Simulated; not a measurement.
**Thickness series of a Ag/LiH/VN junction**

Aim: the conductance of Ag/LiH/VN junctions as the barrier thickens. The lower electrode is Ag fcc(111), the upper one VN rock salt(111); the barrier is LiH rock salt(111) (Li and H faces). In the first transport cell, after relaxation, the nearest pair of electrode and barrier is Ag–Li at 2.56 Å, along the normal, at the lower face and V–H at 2.00 Å, at a slant, at the upper one. All share a net of side 2.835 Å, which strains the lower electrode by -3.4 %, the upper one by -2.7 % and the barrier by +0.0 %, against typed lattice constants near PBE's. The first steps treat the bulk electrodes alone.

Calculated with an electronic-structure code; PBE DFT, plane waves, PAW files, in the first sound run; inputs show where later runs differ.

### 1. The structure

It takes space group R-3m (No. 166, trigonal). Conventional cell: a = 2.835 Å, b = 2.835 Å, c = 7.359 Å, α = 90.00°, β = 90.00°, γ = 120.00°. Nearest to Ag lie 12 Ag at 2.83 to 2.95 Å.

### 2. The strained electrode, 3 atoms, electrode Ag fcc(111)

The electrode is held to the junction's net and relaxed along the normal; its spacing is used for the ideal lead layers.

input.yaml reads:

```yaml
crystal:
  lattice:
    - [2.835, 0.0, 0.0]
    - [-1.4175, 2.4551820197, 0.0]
    - [0.0, 0.0, 7.3586060528]
  atoms:
    - { symbol: Ag, position: [0.0, 0.0, 0.0] }
    - { symbol: Ag, position: [0.3333333333, 0.6666666667, 0.3333333333] }
    - { symbol: Ag, position: [0.6666666667, 0.3333333333, 0.6666666667] }
kpoints:
  mp_grid: { grid: [18, 18, 4] }
scf:
  occupations: { method: fermi_dirac, width: 0.1 }
  max_iter: 150
hamiltonian:
  xc: pbe
relax:
  f_tol: 0.01
  max_steps: 40
  cell: { fix: [a, b, angles] }
```

Run with:

```sh
> dft run input.yaml --threads 4 --pin off --max-ram 10240MiB --backend cpu --events-out ev --progress --plain --runs-dir out
```

Numbers of over 12 decimals in the logs are rounded to 6 here.

Output:

```text
Engine: dft, aarch64-unknown-linux-gnu
Pseudopotentials: kind: paw
Pseudopotential: Ag, paw, valence charge 19, recommended cutoff 420 eV (normal), Ag.paw
Functional definition: PBE
  parameter kappa = 0.804
  parameter beta = 0.066725
  exchange = pbe_x(kappa = kappa, mu = beta*pi^2/3)
  correlation = pbe_c(beta = beta)
Crystal: 3 atoms, lattice volume = 51.219 Å³
Basis set: ecut = 420 eV, 997 PW (Γ), exchange–correlation on 40×40×100 points (8 copies of the dense FFT grid, shifted against one another)
Bands: 35, of which v1, the nominal top of the filled ones, is band 29 counted from 1 (28 counted from 0)
Symmetry: 36 space group operations
Space group: R-3m (ITA 166), of the structure as read, at distance tolerance 3.7e-5 Å
k-points: 138 of 1296
Non-local potential: Ag, projectors of the file, l = 0: 3, l = 1: 2, l = 2: 2, l = 3: 1
PAW form: soft (Blöchl's): semilocal exchange-correlation on the pseudo side does not see the compensation charge
PAW one-centre angular grid: Ag, 590 points (default); XC on 64 Gauss nodes
Initial density: superposition of atomic densities (neutral atoms: chi_scale 0, normalization atom), corrected by the library's trained network
Initial wavefunctions: pseudopotential atomic-orbital guess
Functional: x = pbe(κ = 0.804, μ = 0.219515), c = pbe(β = 0.066725)
SCF iter   1: F=—  HF=-22771.596970 eV  |F-HF|=—  |Δ(HF+E_count)|=         —  Δρ=8.42e-4  dr2=6.06e-5  ethr=1.77e-3  ⟨swp⟩=5.4  Hψ=16263  notcnv=0  defer=42
preconditioner: auto → Kerker (q_TF=auto, 2.777 Å⁻¹)  [metal: Δε(μ)=0.050 eV  Ē_g=11.757 eV  σ=0.100 eV  W_gap=0.12  n_scr=24 (ndim 8)  ℏωp=29.8 eV  f_vac=0.000  D(μ)=0.96/eV (n_scr^D=4)]
SCF iter   2: F=—  HF=-22771.598097 eV  |F-HF|=—  |Δ(HF+E_count)|=   1.13e-3  Δρ=4.81e-4  dr2=2.52e-5  ethr=1.06e-7  ⟨swp⟩=3.0  Hψ=12051  notcnv=0  defer=50
SCF iter   3: F=—  HF=-22771.598220 eV  |F-HF|=—  |Δ(HF+E_count)|=   1.23e-4  Δρ=5.21e-5  dr2=1.04e-6  ethr=4.41e-8  ⟨swp⟩=2.0  Hψ=6972  notcnv=0  defer=50
SCF iter   4: F=—  HF=-22771.598220 eV  |F-HF|=—  |Δ(HF+E_count)|=   6.57e-8  Δρ=2.51e-5  dr2=1.64e-7  ethr=1.83e-9  ⟨swp⟩=2.1  Hψ=7061  notcnv=0  defer=50
iter 5 did not close the SCF: its close was put off for the readings that it lacked (scf_convergence_deferred on its scf_iter line)
SCF iter   5: F=-22771.598220 eV  HF=-22771.598220 eV  |F-HF|=4.37e-9  |Δ(HF+E_count)|=   1.75e-7  Δρ=5.32e-6  dr2=1.35e-8  ethr=2.88e-10  ⟨swp⟩=2.1  Hψ=7004  notcnv=0  defer=50
SCF iter   6: F=-22771.598220 eV  HF=-22771.598220 eV  |F-HF|=3.49e-10  |Δ(HF+E_count)|=   1.54e-9  Δρ=1.08e-6  dr2=2.30e-10  ethr=2.37e-11  ⟨swp⟩=1.8  Hψ=14695  notcnv=0
SCF 1 converged in 6 iterations: F = -22771.598220 eV  dr2 = 2.30e-10
  greatest PAW one-centre occupation: 1.000 electrons in one spin orbital (limit 2), on the Ag atom at site 2 (counted from 0), in its partial waves of l = 0
relax step   1: F+E_penalty+E_count = -22771.59822041 eV  Δ(F+E_penalty+E_count) = +0.000e0 eV  max|allowed force component| = 1.189e-27 eV/Å  Δτ_max = 0.0000 Å  P = +5.088 GPa  Ω = 51.219 Å³  fix = [a, b, alpha, beta, gamma]  reactions: a +7.403, b +7.403 GPa  (6 SCF iters, dr2 threshold 1.00e-7 eV, accepted)
Crystal: 3 atoms, lattice volume = 51.438 Å³
Initial density: handed on by an earlier stage of this run
Initial wavefunctions: those handed on with the density
iter 1 solved again at ethr=2.00e-7 eV; its pass at ethr=3.10e-3 eV (dr2=1.14e-4 eV) is discarded
SCF iter   1: F=—  HF=-22771.598336 eV  |F-HF|=—  |Δ(HF+E_count)|=         —  Δρ=4.41e-4  dr2=1.05e-4  ethr=2.00e-7  ⟨swp⟩=2.1  Hψ=20755  notcnv=0
preconditioner: auto → Kerker (q_TF=auto, 2.775 Å⁻¹)  [metal: Δε(μ)=0.030 eV  Ē_g=11.728 eV  σ=0.100 eV  W_gap=0.07  n_scr=24 (ndim 8)  ℏωp=29.7 eV  f_vac=0.000  D(μ)=0.98/eV (n_scr^D=4)]
SCF iter   2: F=—  HF=-22771.598311 eV  |F-HF|=—  |Δ(HF+E_count)|=   2.53e-5  Δρ=1.90e-4  dr2=1.58e-5  ethr=1.85e-7  ⟨swp⟩=2.3  Hψ=7064  notcnv=0
SCF iter   3: F=—  HF=-22771.598308 eV  |F-HF|=—  |Δ(HF+E_count)|=   2.98e-6  Δρ=7.85e-5  dr2=2.41e-6  ethr=2.76e-8  ⟨swp⟩=1.2  Hψ=5027  notcnv=0
SCF iter   4: F=-22771.598308 eV  HF=-22771.598308 eV  |F-HF|=4.66e-9  |Δ(HF+E_count)|=   1.44e-7  Δρ=1.84e-5  dr2=1.03e-7  ethr=5.26e-10  ⟨swp⟩=2.5  Hψ=17816  notcnv=0
SCF 2 converged in 4 iterations: F = -22771.598308 eV  dr2 = 1.03e-7
relax step   2: F+E_penalty+E_count = -22771.59830797 eV  Δ(F+E_penalty+E_count) = -8.756e-5 eV  max|allowed force component| = 8.250e-26 eV/Å  Δτ_max = 0.0000 Å  P = +4.666 GPa  Ω = 51.438 Å³  energy of the carried Pulay correction = -9.230e-5 eV  fix = [a, b, alpha, beta, gamma]  reactions: a +7.095, b +7.095 GPa  (4 SCF iters, dr2 threshold 3.00e-7 eV, accepted)
Crystal: 3 atoms, lattice volume = 51.373 Å³
iter 1 solved again at ethr=1.95e-8 eV; its pass at ethr=3.10e-3 eV (dr2=1.11e-5 eV) is discarded
SCF iter   1: F=—  HF=-22771.598377 eV  |F-HF|=—  |Δ(HF+E_count)|=         —  Δρ=1.38e-4  dr2=9.86e-6  ethr=1.95e-8  ⟨swp⟩=2.1  Hψ=20300  notcnv=0
preconditioner: auto → Kerker (q_TF=auto, 2.776 Å⁻¹)  [metal: Δε(μ)=0.037 eV  Ē_g=11.733 eV  σ=0.100 eV  W_gap=0.09  n_scr=24 (ndim 8)  ℏωp=29.8 eV  f_vac=0.000  D(μ)=0.97/eV (n_scr^D=4)]
SCF iter   2: F=—  HF=-22771.598374 eV  |F-HF|=—  |Δ(HF+E_count)|=   2.81e-6  Δρ=5.33e-5  dr2=1.22e-6  ethr=1.73e-8  ⟨swp⟩=2.2  Hψ=7052  notcnv=0
SCF iter   3: F=—  HF=-22771.598374 eV  |F-HF|=—  |Δ(HF+E_count)|=   3.02e-7  Δρ=2.18e-5  dr2=1.72e-7  ethr=2.13e-9  ⟨swp⟩=1.7  Hψ=5551  notcnv=0
SCF iter   4: F=-22771.598374 eV  HF=-22771.598374 eV  |F-HF|=1.41e-9  |Δ(HF+E_count)|=  4.40e-10  Δρ=5.45e-6  dr2=7.65e-9  ethr=1.61e-10  ⟨swp⟩=3.8  Hψ=13922  notcnv=0
SCF 3 converged in 4 iterations: F = -22771.598374 eV  dr2 = 7.65e-9
relax step   3: F+E_penalty+E_count = -22771.59837397 eV  Δ(F+E_penalty+E_count) = -6.600e-5 eV  max|allowed force component| = 2.470e-27 eV/Å  Δτ_max = 0.0000 Å  P = +4.789 GPa  Ω = 51.373 Å³  energy of the carried Pulay correction = -6.523e-5 eV  fix = [a, b, alpha, beta, gamma]  reactions: a +7.185, b +7.185 GPa  (4 SCF iters, dr2 threshold 9.16e-8 eV, accepted)
Initial wavefunctions: pseudopotential atomic-orbital guess (no wavefunctions were taken with the density)
iter 1 solved again at ethr=7.80e-10 eV; its pass at ethr=3.10e-3 eV (dr2=4.45e-7 eV) is discarded
SCF iter   1: F=—  HF=-22771.598436 eV  |F-HF|=—  |Δ(HF+E_count)|=         —  Δρ=1.03e-5  dr2=1.09e-8  ethr=7.80e-10  ⟨swp⟩=4.0  Hψ=32314  notcnv=0
preconditioner: auto → Kerker (q_TF=auto, 2.776 Å⁻¹)  [metal: Δε(μ)=0.036 eV  Ē_g=11.734 eV  σ=0.100 eV  W_gap=0.09  n_scr=24 (ndim 8)  ℏωp=29.8 eV  f_vac=0.000  D(μ)=0.97/eV (n_scr^D=4)]
SCF iter   2: F=—  HF=-22771.598435 eV  |F-HF|=—  |Δ(HF+E_count)|=   6.69e-7  Δρ=5.73e-6  dr2=3.64e-9  ethr=1.91e-11  ⟨swp⟩=1.1  Hψ=4924  notcnv=0
SCF iter   3: F=—  HF=-22771.598435 eV  |F-HF|=—  |Δ(HF+E_count)|=   3.85e-9  Δρ=5.72e-7  dr2=1.35e-10  ethr=6.39e-12  ⟨swp⟩=2.1  Hψ=7252  notcnv=0
SCF iter   4: F=-22771.598435 eV  HF=-22771.598435 eV  |F-HF|=3.64e-12  |Δ(HF+E_count)|=  5.46e-11  Δρ=1.11e-7  dr2=5.75e-12  ethr=1.00e-12  ⟨swp⟩=5.0  Hψ=19564  notcnv=0
SCF 4 converged in 4 iterations: F = -22771.598435 eV  dr2 = 5.75e-12
relax step   4: F+E_penalty+E_count = -22771.59843489 eV  Δ(F+E_penalty+E_count) = -6.092e-5 eV  max|allowed force component| = 4.873e-27 eV/Å  Δτ_max = 0.0000 Å  P = +4.788 GPa  Ω = 51.373 Å³  fix = [a, b, alpha, beta, gamma]  reactions: a +7.184, b +7.184 GPa  stress off target by 4.76e-3 GPa on what of the cell is left free  SCF on the basis re-selected at this cell (its energy is not comparable with the rows above)  (4 SCF iters)
basis re-selected at this cell: Δ(F+E_penalty+E_count) = -6.092e-5 eV, ΔP = -0.001 GPa vs the last step (what re-selecting the basis moved, of the pressure what is left beyond the Pulay correction that the steps carried, after the strain that the cell walked since its last selection, with what the two solves' SCF thresholds leave and, on support functions, any second-order correction that the steps lacked; it is no m [...]
SCF converged after 4 iterations
Free energy (F): -22771.598435 eV
Harris-Foulkes:  -22771.598435 eV  (|F-HF|=3.64e-12)
Internal energy: -22771.567198 eV  (E = F + TS)
E sigma→0 (E₀):  -22771.582816 eV
Entropy (-TS):   -0.031237 eV (-10.412 meV/atom)
Fermi energy:    17.296976 eV
--- Per-component energies (eV) ---
  E_band       = -707.209548
  E_kinetic    = 1582.756134
  E_local      = -6610.760848  (includes V_loc(G=0)·N_el)
  E_nonlocal   = 239.641149
  E_hartree    = 3010.351067
  E_xc         = -555.231085
  E_vxc        = -705.571789  (∫ρ·V_xc dr)
  E_paw        = -11705.708209  (= ΣΔE_a)
  E_vpaw       = -1233.977462  (= ΣTr[D̂ρ^β])
  E_aug_tail   = 0.000948  (compensation charges beyond the density's cutoff)
  E_ewald      = -8732.616353
  E_smearing   = -0.031237  (= −TS)
  E_closure    = 0.000000  (closes the sum)
  Σ components = -22771.598435   (vs F -22771.598435, Δ=0.00e0)
--- Forces (eV/Å), atoms counted from 1 ---
  atom   1  Ag     0.00000000    -0.00000000     0.00000000
  atom   2  Ag     0.00000000     0.00000000     0.00000000
  atom   3  Ag     0.00000000     0.00000000    -0.00000000
  max |Σ_I F_I| component: 7.31e-27 eV/Å
--- Stress (GPa, compression-positive) ---
        7.183822       0.000000       0.000000
       -0.000000       7.183822      -0.000000
        0.000000      -0.000000      -0.004761
  P = ⅓ Tr σ = 4.7876 GPa (47.876 kbar)
--- Relaxed structure (3 steps of the walk, 3 accepted, 1 SCFs on fresh bases) ---
  F+E_penalty+E_count = -22771.59843489 eV   max|allowed force component| = 4.873e-27 eV/Å   (the final SCF, on the basis selected at the relaxed cell)
  cell:  # Å, volume = 51.3734 Å³
    - [2.835000, 0, 0]
    - [-1.417500, 2.455182, 0]
    - [0, 0, 7.380763]
  atoms:
    - { symbol: Ag, position: [0, 0, 0] }
    - { symbol: Ag, position: [0.333333, 0.666667, 0.333333] }
    - { symbol: Ag, position: [0.666667, 0.333333, 0.666667] }
```

Elapsed: 15 s, on 4 threads of Arm Neoverse N1, shared host; peak memory 0.47 GiB; 56 s of CPU time.

Step by step:

| step | energy less that of the first step (eV) | largest force component (eV/Å) | pressure (GPa) | volume (Å³) |
| --- | --- | --- | --- | --- |
| 1 | 0.0000 | 0.0000 | 5.09 | 51.22 |
| 2 | -0.0001 | 0.0000 | 4.67 | 51.44 |
| 3 | -0.0002 | 0.0000 | 4.79 | 51.37 |
| 4* | -0.0002 | 0.0000 | 4.79 | 51.37 |

Relaxation steps marked * repeat the geometry before them on a plane-wave basis chosen anew for their cell, so energy and pressure can jump there.

The run keeps the 36 symmetry operations that it works with, so distortions that break them were not tested.

```csv
"conventional cell, symmetrised",before,after,change
a (Å),2.835,2.835,-0.0 %
b (Å),2.835,2.835,-0.0 %
c (Å),7.359,7.381,+0.3 %
volume (Å³/atom),17.07,17.12,+0.3 %
```

Final coordinates:

```
Ag
1.0
     2.83500    0.00000    0.00000
    -1.41750    2.45518    0.00000
     0.00000    0.00000    7.38076
Ag
3
Direct
  0.00000 0.00000 0.00000
  0.33333 0.66667 0.33333
  0.66667 0.33333 0.66667
```

Numbers from this step:

| Item | Value |
| --- | --- |
| free energy | -22771.5984 eV |
| Fermi energy | 17.30 eV |
| pressure | 4.788 GPa |

The cell grew by 0.3 % in volume.

### 3. Layer spacing of the electrode, 6 atoms, electrode VN rock salt(111)

System of this step: VN. It takes space group R-3m (No. 166, trigonal). Conventional cell: a = 2.835 Å, b = 2.835 Å, c = 7.270 Å, α = 90.00°, β = 90.00°, γ = 120.00°. Nearest to V lie 6 N at 2.04 Å. N has 6 V at 2.04 Å nearest. Farther neighbours and most contacts between anions are not listed.

The electrode is held to the junction's net and relaxed along the normal; its spacing is used for the ideal lead layers.

input.yaml, the sections that differ from step 2:

```yaml
crystal:
  lattice:
    - [2.835, 0.0, 0.0]
    - [-1.4175, 2.4551820197, 0.0]
    - [0.0, 0.0, 7.2702714617]
  atoms:
    - { symbol: V, position: [0.0, 0.0, 0.0] }
    - { symbol: "N", position: [0.3333333333, 0.6666666667, 0.1666666667] }
    - { symbol: V, position: [0.6666666667, 0.3333333333, 0.3333333333] }
    - { symbol: "N", position: [0.0, 0.0, 0.5] }
    - { symbol: V, position: [0.3333333333, 0.6666666667, 0.6666666667] }
    - { symbol: "N", position: [0.6666666667, 0.3333333333, 0.8333333333] }
# kpoints, scf, hamiltonian, relax: as in step 2
```

Output:

```text
[...]
Crystal: 6 atoms, lattice volume = 50.604 Å³
Basis set: ecut = 420 eV, 997 PW (Γ), exchange–correlation on 40×40×100 points (8 copies of the dense FFT grid, shifted against one another)
Bands: 33, of which v1, the nominal top of the filled ones, is band 27 counted from 1 (26 counted from 0)
Symmetry: 36 space group operations
[...]
k-points: 138 of 1296
[...]
SCF iter   1: F=—  HF=-9895.022234 eV  |F-HF|=—  |Δ(HF+E_count)|=         —  Δρ=3.69e-3  dr2=1.79e-3  ethr=1.77e-3  ⟨swp⟩=5.4  Hψ=33799  notcnv=0
automatic band count: the SCF goes on with 39 bands, as 33 were too few: the levels above may hold too much charge
[...]
SCF iter   2: F=—  HF=-9895.022961 eV  |F-HF|=—  |Δ(HF+E_count)|=   7.27e-4  Δρ=1.97e-3  dr2=4.46e-4  ethr=3.31e-6  ⟨swp⟩=2.0  Hψ=7876  notcnv=0  defer=1
[...]
SCF iter   6: F=-9895.023473 eV  HF=-9895.023473 eV  |F-HF|=9.46e-10  |Δ(HF+E_count)|=   5.03e-9  Δρ=2.66e-6  dr2=1.67e-9  ethr=9.10e-11  ⟨swp⟩=1.7  Hψ=15925  notcnv=0
SCF 1 converged in 6 iterations: F = -9895.023473 eV  dr2 = 1.67e-9
[...]
relax step   1: F+E_penalty+E_count = -9895.02347289 eV  Δ(F+E_penalty+E_count) = +0.000e0 eV  max|allowed force component| = 4.176e-26 eV/Å  Δτ_max = 0.0000 Å  P = +11.599 GPa  Ω = 50.604 Å³  fix = [a, b, alpha, beta, gamma]  reactions: a +15.431, b +15.431 GPa  (6 SCF iters, dr2 threshold 1.00e-7 eV, accepted)
Crystal: 6 atoms, lattice volume = 50.860 Å³
Bands: 39, of which v1, the nominal top of the filled ones, is band 27 counted from 1 (26 counted from 0)
[...]
SCF iter   6: F=-9895.026670 eV  HF=-9895.026670 eV  |F-HF|=2.22e-10  |Δ(HF+E_count)|=  3.00e-10  Δρ=1.14e-6  dr2=5.44e-10  ethr=2.77e-11  ⟨swp⟩=1.0  Hψ=13307  notcnv=0
SCF 2 converged in 6 iterations: F = -9895.026670 eV  dr2 = 5.44e-10
relax step   2: F+E_penalty+E_count = -9895.02666980 eV  Δ(F+E_penalty+E_count) = -3.197e-3 eV  max|allowed force component| = 4.941e-26 eV/Å  Δτ_max = 0.0000 Å  P = +9.762 GPa  Ω = 50.860 Å³  energy of the carried Pulay correction = -9.988e-4 eV  fix = [a, b, alpha, beta, gamma]  reactions: a +13.978, b +13.978 GPa  (6 SCF iters, dr2 threshold 6.00e-7 eV, accepted)
Crystal: 6 atoms, lattice volume = 50.991 Å³
[...]
SCF iter   6: F=-9895.026713 eV  HF=-9895.026713 eV  |F-HF|=1.27e-11  |Δ(HF+E_count)|=  1.71e-10  Δρ=5.88e-7  dr2=1.09e-10  ethr=8.78e-12  ⟨swp⟩=1.0  Hψ=15499  notcnv=0
SCF 3 converged in 6 iterations: F = -9895.026713 eV  dr2 = 1.09e-10
relax step   3: F+E_penalty+E_count = -9895.02671325 eV  Δ(F+E_penalty+E_count) = -4.345e-5 eV  max|allowed force component| = 3.222e-26 eV/Å  Δτ_max = 0.0000 Å  P = +8.842 GPa  Ω = 50.991 Å³  energy of the carried Pulay correction = -1.506e-3 eV  fix = [a, b, alpha, beta, gamma]  reactions: a +13.250, b +13.250 GPa  (6 SCF iters, dr2 threshold 6.00e-7 eV, accepted)
[...]
relax step   4: F+E_penalty+E_count = -9895.02821250 eV  Δ(F+E_penalty+E_count) = -1.499e-3 eV  max|allowed force component| = 3.745e-26 eV/Å  Δτ_max = 0.0000 Å  P = +8.887 GPa  Ω = 50.991 Å³  fix = [a, b, alpha, beta, gamma]  reactions: a +13.275, b +13.275 GPa  stress off target by 1.09e-1 GPa on what of the cell is left free  SCF on the basis re-selected at this cell (its energy is not comparable with the rows above)  (8 SCF iters)
[...]
relax step   5: F+E_penalty+E_count = -9895.02817336 eV  Δ(F+E_penalty+E_count) = +3.914e-5 eV  max|allowed force component| = 4.261e-26 eV/Å  Δτ_max = 0.0000 Å  P = +8.811 GPa  Ω = 51.002 Å³  energy of the carried Pulay correction = -4.293e-5 eV  fix = [a, b, alpha, beta, gamma]  reactions: a +13.215, b +13.215 GPa  (6 SCF iters, dr2 threshold 2.98e-8 eV, accepted)
[...]
SCF iter   1: F=—  HF=-9895.028239 eV  |F-HF|=—  |Δ(HF+E_count)|=         —  Δρ=2.33e-6  dr2=3.69e-10  ethr=3.22e-8  ⟨swp⟩=3.1  Hψ=31054  notcnv=0
eigensolver tolerance schedule: the retry pair's looser diagonalisation over-reported the residual by 47114.35 of it (diagonalisation noise at 0.96 of the residual, at the tolerance the schedule requests for it); recorded, not acted on — ethr = c·dr2/N_el stays at c = 1.0e-1
SCF iter   2: F=—  HF=-9895.028239 eV  |F-HF|=—  |Δ(HF+E_count)|=   9.49e-8  Δρ=1.25e-6  dr2=1.03e-10  ethr=1.00e-12  ⟨swp⟩=3.0  Hψ=10593  notcnv=0
[...]
SCF iter   7: F=-9895.028239 eV  HF=-9895.028239 eV  |F-HF|=1.82e-12  |Δ(HF+E_count)|=  1.82e-12  Δρ=5.86e-10  dr2=1.12e-16  ethr=1.00e-12  ⟨swp⟩=1.0  Hψ=11316  notcnv=0
SCF 6 converged in 7 iterations: F = -9895.028239 eV  dr2 = 1.12e-16
relax step   6: F+E_penalty+E_count = -9895.02823881 eV  Δ(F+E_penalty+E_count) = -6.544e-5 eV  max|allowed force component| = 6.584e-26 eV/Å  Δτ_max = 0.0000 Å  P = +8.811 GPa  Ω = 51.002 Å³  fix = [a, b, alpha, beta, gamma]  reactions: a +13.215, b +13.215 GPa  stress off target by 3.78e-3 GPa on what of the cell is left free  SCF on the basis re-selected at this cell (its energy is not comparable with the rows above)  (7 SCF iters)
[...]
SCF converged after 7 iterations
Free energy (F): -9895.028239 eV
[...]
Internal energy: -9894.864058 eV  (E = F + TS)
E sigma→0 (E₀):  -9894.946149 eV
Entropy (-TS):   -0.164181 eV (-27.363 meV/atom)
Fermi energy:    19.072584 eV
[...]
--- Stress (GPa, compression-positive) ---
       13.215336       0.000000       0.000000
       -0.000000      13.215336      -0.000000
        0.000000      -0.000000       0.003782
  P = ⅓ Tr σ = 8.8115 GPa (88.115 kbar)
--- Relaxed structure (4 steps of the walk, 4 accepted, 2 SCFs on fresh bases) ---
[...]
cell:  # Å, volume = 51.0018 Å³
    - [2.835000, 0, 0]
    - [-1.417500, 2.455182, 0]
    - [0, 0, 7.327379]
  atoms:
    - { symbol: V, position: [0, 0, 0] }
    - { symbol: N, position: [0.333333, 0.666667, 0.166667] }
    - { symbol: V, position: [0.666667, 0.333333, 0.333333] }
    - { symbol: N, position: [0, 0, 0.500000] }
    - { symbol: V, position: [0.333333, 0.666667, 0.666667] }
    - { symbol: N, position: [0.666667, 0.333333, 0.833333] }
```

The job ended after 36 s (4 threads; peak memory 0.52 GiB).

This run has no spin polarisation, although V can carry a moment.

Step by step:

```csv
step,energy less that of the first step (eV),largest force component (eV/Å),pressure (GPa),volume (Å³)
1,0.0000,0.0000,11.60,50.60
2,-0.0032,0.0000,9.76,50.86
3,-0.0032,0.0000,8.84,50.99
4*,-0.0047,0.0000,8.89,50.99
5,-0.0047,0.0000,8.81,51.00
6*,-0.0048,0.0000,8.81,51.00
```

Relaxation steps marked * repeat the geometry before them on a plane-wave basis chosen anew for their cell, so energy and pressure can jump there.

Forces are held to the 36 operations that the run works with; a distortion that breaks them can't arise in this run.

```csv
"conventional cell, symmetrised",before,after,change
a (Å),2.835,2.835,-0.0 %
b (Å),2.835,2.835,-0.0 %
c (Å),7.270,7.327,+0.8 %
volume (Å³/atom),8.43,8.50,+0.8 %
```

Final coordinates:

```cif
data_structure
_symmetry_space_group_name_H-M 'P 1'
_symmetry_Int_Tables_number 1
_cell_length_a 2.8350
_cell_length_b 2.8350
_cell_length_c 7.3274
_cell_angle_alpha 90.000
_cell_angle_beta 90.000
_cell_angle_gamma 120.000
_cell_volume 51.00
loop_
_atom_site_label
_atom_site_type_symbol
_atom_site_fract_x
_atom_site_fract_y
_atom_site_fract_z
_atom_site_occupancy
V1 V 0.00000 0.00000 0.00000 1
N2 N 0.33333 0.66667 0.16667 1
V3 V 0.66667 0.33333 0.33333 1
N4 N 0.00000 0.00000 0.50000 1
V5 V 0.33333 0.66667 0.66667 1
N6 N 0.66667 0.33333 0.83333 1
```

This step gave:

| Quantity | Value |
| --- | --- |
| free energy | -9895.0282 eV |
| Fermi energy | 19.07 eV |
| pressure | 8.811 GPa |

[end of part 1 of 6]

[Logs are printed without paths, hosts, clocks, repeated set-up lines and the standing remarks that a program may print on its own settings, such as how far it seeks lower states.]

[Hosts, paths, dates, database ids (printed as entryN), source tags and the programs' standing remarks are cut or masked in the printed files.]
